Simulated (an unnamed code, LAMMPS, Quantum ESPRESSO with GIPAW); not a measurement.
# Reading the 17O spectrum of a model phosphosilicate glass

The model is a phosphosilicate glass of 42 atoms, P6Si7O29, relaxed by DFT. Its 17O parameters were calculated by GIPAW (PBE, shifts against liquid water), field gradients by PAW.

Simulated spectrum: 17O fast MAS, 11.7 T (67.6 MHz), central transition to second order, lines broadened by 8 ppm; rigid lattice, with dipolar and J couplings and satellite transitions left out.

```csv
δ (ppm),intensity
163,0.00
152,0.00
140,0.00
128,0.00
116,0.04
104,0.18
92,0.37
80,0.52
68,0.64
56,0.69
44,0.89
35,1.00
32,0.99
20,0.93
8,0.89
-4,0.82
-16,0.79
-28,0.74
-40,0.59
-52,0.47
-64,0.32
-76,0.22
-88,0.11
-100,0.07
-112,0.06
-124,0.04
-136,0.03
-148,0.02
-160,0.01
-172,0.00
-184,0.00
-196,0.00
-208,0.00
-220,0.00
-231,0.00
-243,0.00
-254,0.00
```

Well-separated maxima, weaker and overlapping ones left out (ppm: height): 35: 1.00.

```
line  δ_iso (ppm)  |C_Q| (MHz)   η_Q
   1        128.2         8.72  0.48
   2        120.0         4.68  0.13
   3        111.8         7.33  0.11
   4        108.8         7.86  0.18
   5        108.6         8.21  0.18
   6        108.5         4.70  0.24
   7        107.9         4.85  0.15
   8        107.5         8.31  0.15
   9        107.0         8.38  0.23
  10        104.6         8.95  0.28
  11        103.6         8.69  0.37
  12        101.3         9.67  0.25
  13         94.6         8.74  0.19
  14         89.5         7.40  0.40
  15         87.4         7.58  0.12
  16         82.9         8.12  0.13
  17         82.6         7.23  0.42
  18         78.0         8.40  0.06
  19         76.5         8.27  0.12
  20         74.1         5.06  0.64
  21         71.9         7.75  0.10
  22         67.4         8.00  0.24
  23         66.5         8.41  0.11
  24         66.4         6.15  0.34
  25         64.4         6.96  0.39
  26         62.4         6.21  0.70
  27         51.1         6.54  0.22
  28         49.0         6.17  0.19
  29         32.9         6.24  0.08
```

Q: Sort the O atoms by their surroundings.

In the model: bridging P-O-P: lines 1, 10, 12; non-bridging P-O: lines 2, 6, 7; bridging P-O-Si: lines 3, 4, 5, 8, 9, 11, 13, 14, 15, 16, 18, 19, 21, 22, 23; bridging Si-O-Si: lines 17, 20, 24, 25, 26, 27, 28, 29. Some classes lie closer than the error of the calculation, or overlap, so these parameters alone don't settle every line.

```
atom      surroundings  mean bond (Å)  bridge angle (°)  δ_iso (ppm)
 O42    bridging P-O-P          1.614               132        128.2
 O26  non-bridging P-O          1.463                 -        120.0
 O30   bridging P-O-Si          1.680               156        111.8
 O37   bridging P-O-Si          1.670               145        108.8
 O39   bridging P-O-Si          1.664               139        108.6
 O16  non-bridging P-O          1.463                 -        108.5
 O29  non-bridging P-O          1.466                 -        107.9
 O36   bridging P-O-Si          1.657               145        107.5
 O14   bridging P-O-Si          1.686               151        107.0
 O23    bridging P-O-P          1.597               145        104.6
 O40   bridging P-O-Si          1.658               132        103.6
 O41    bridging P-O-P          1.610               139        101.3
 O31   bridging P-O-Si          1.643               157         94.6
 O21   bridging P-O-Si          1.638               127         89.5
 O19   bridging P-O-Si          1.615               141         87.4
 O27   bridging P-O-Si          1.593               146         82.9
 O35  bridging Si-O-Si          1.656               153         82.6
 O33   bridging P-O-Si          1.616               150         78.0
 O17   bridging P-O-Si          1.618               153         76.5
 O15  bridging Si-O-Si          1.646               122         74.1
 O32   bridging P-O-Si          1.599               153         71.9
 O18   bridging P-O-Si          1.609               143         67.4
 O34   bridging P-O-Si          1.613               156         66.5
 O25  bridging Si-O-Si          1.642               144         66.4
 O28  bridging Si-O-Si          1.648               148         64.4
 O38  bridging Si-O-Si          1.623               148         62.4
 O22  bridging Si-O-Si          1.626               149         51.1
 O24  bridging Si-O-Si          1.630               144         49.0
 O20  bridging Si-O-Si          1.619               152         32.9
```

Non-bridging oxygens have smaller couplings than bridging ones (mean P_Q 4.8 against 7.8 MHz). Over the 15 sites of class bridging P-O-Si, δ_iso rises with the mean bond length, by 4.9 ppm for each 0.01 Å (correlation +0.90). A cell this small, quenched at 20 K/ps, samples local units but gives no reliable shares of them. In tests on four oxide crystals this set-up gave field gradients 2 to 6 % above those of a second PAW code at oxygen, and 10 % below at Al in corundum. The response used a single k-point, (¼, ¼, ¼). In tests on three oxide cells of about 25 atoms that left errors of 1 to 3.5 ppm on Si and Al, under 1 ppm on B, Li and H and 5 to 12 ppm on O (r.m.s., against a shifted 2×2×2 mesh); other nuclei were not tested. Spans missed by up to 10 ppm on Si and Al and by tens of ppm on O, so none are given for anions. The reference line of 17O has a scatter of 5.3 ppm.

Wall times in the study that this comes from, which may hold more runs than are used here (PBE, Si7P6O29, 42 atoms), on shared hosts:

| program | run | k-mesh | cutoff | hardware | wall time |
| --- | --- | --- | --- | --- | --- |
| unnamed code | SCF and fields at the nuclei | 2×2×2 | 420 eV | 8 threads of Arm Neoverse N1 | 23 s |

Each time is that of one step. Some steps read the files of earlier runs, which need not all be listed here.

[Logs are printed without paths, hosts, clocks, repeated set-up lines and the standing remarks that a program may print on its own settings, such as how far it seeks lower states.]

[Hosts, paths, dates, database ids (printed as entryN), source tags and the programs' standing remarks are cut or masked in the printed files.]

[Where a shifted k mesh is named, it is that of the shielding runs; field gradients and relaxations by the unnamed code can have run on the unshifted mesh.]

[This study's Quantum ESPRESSO runs used a patched development version (8.0dev).]
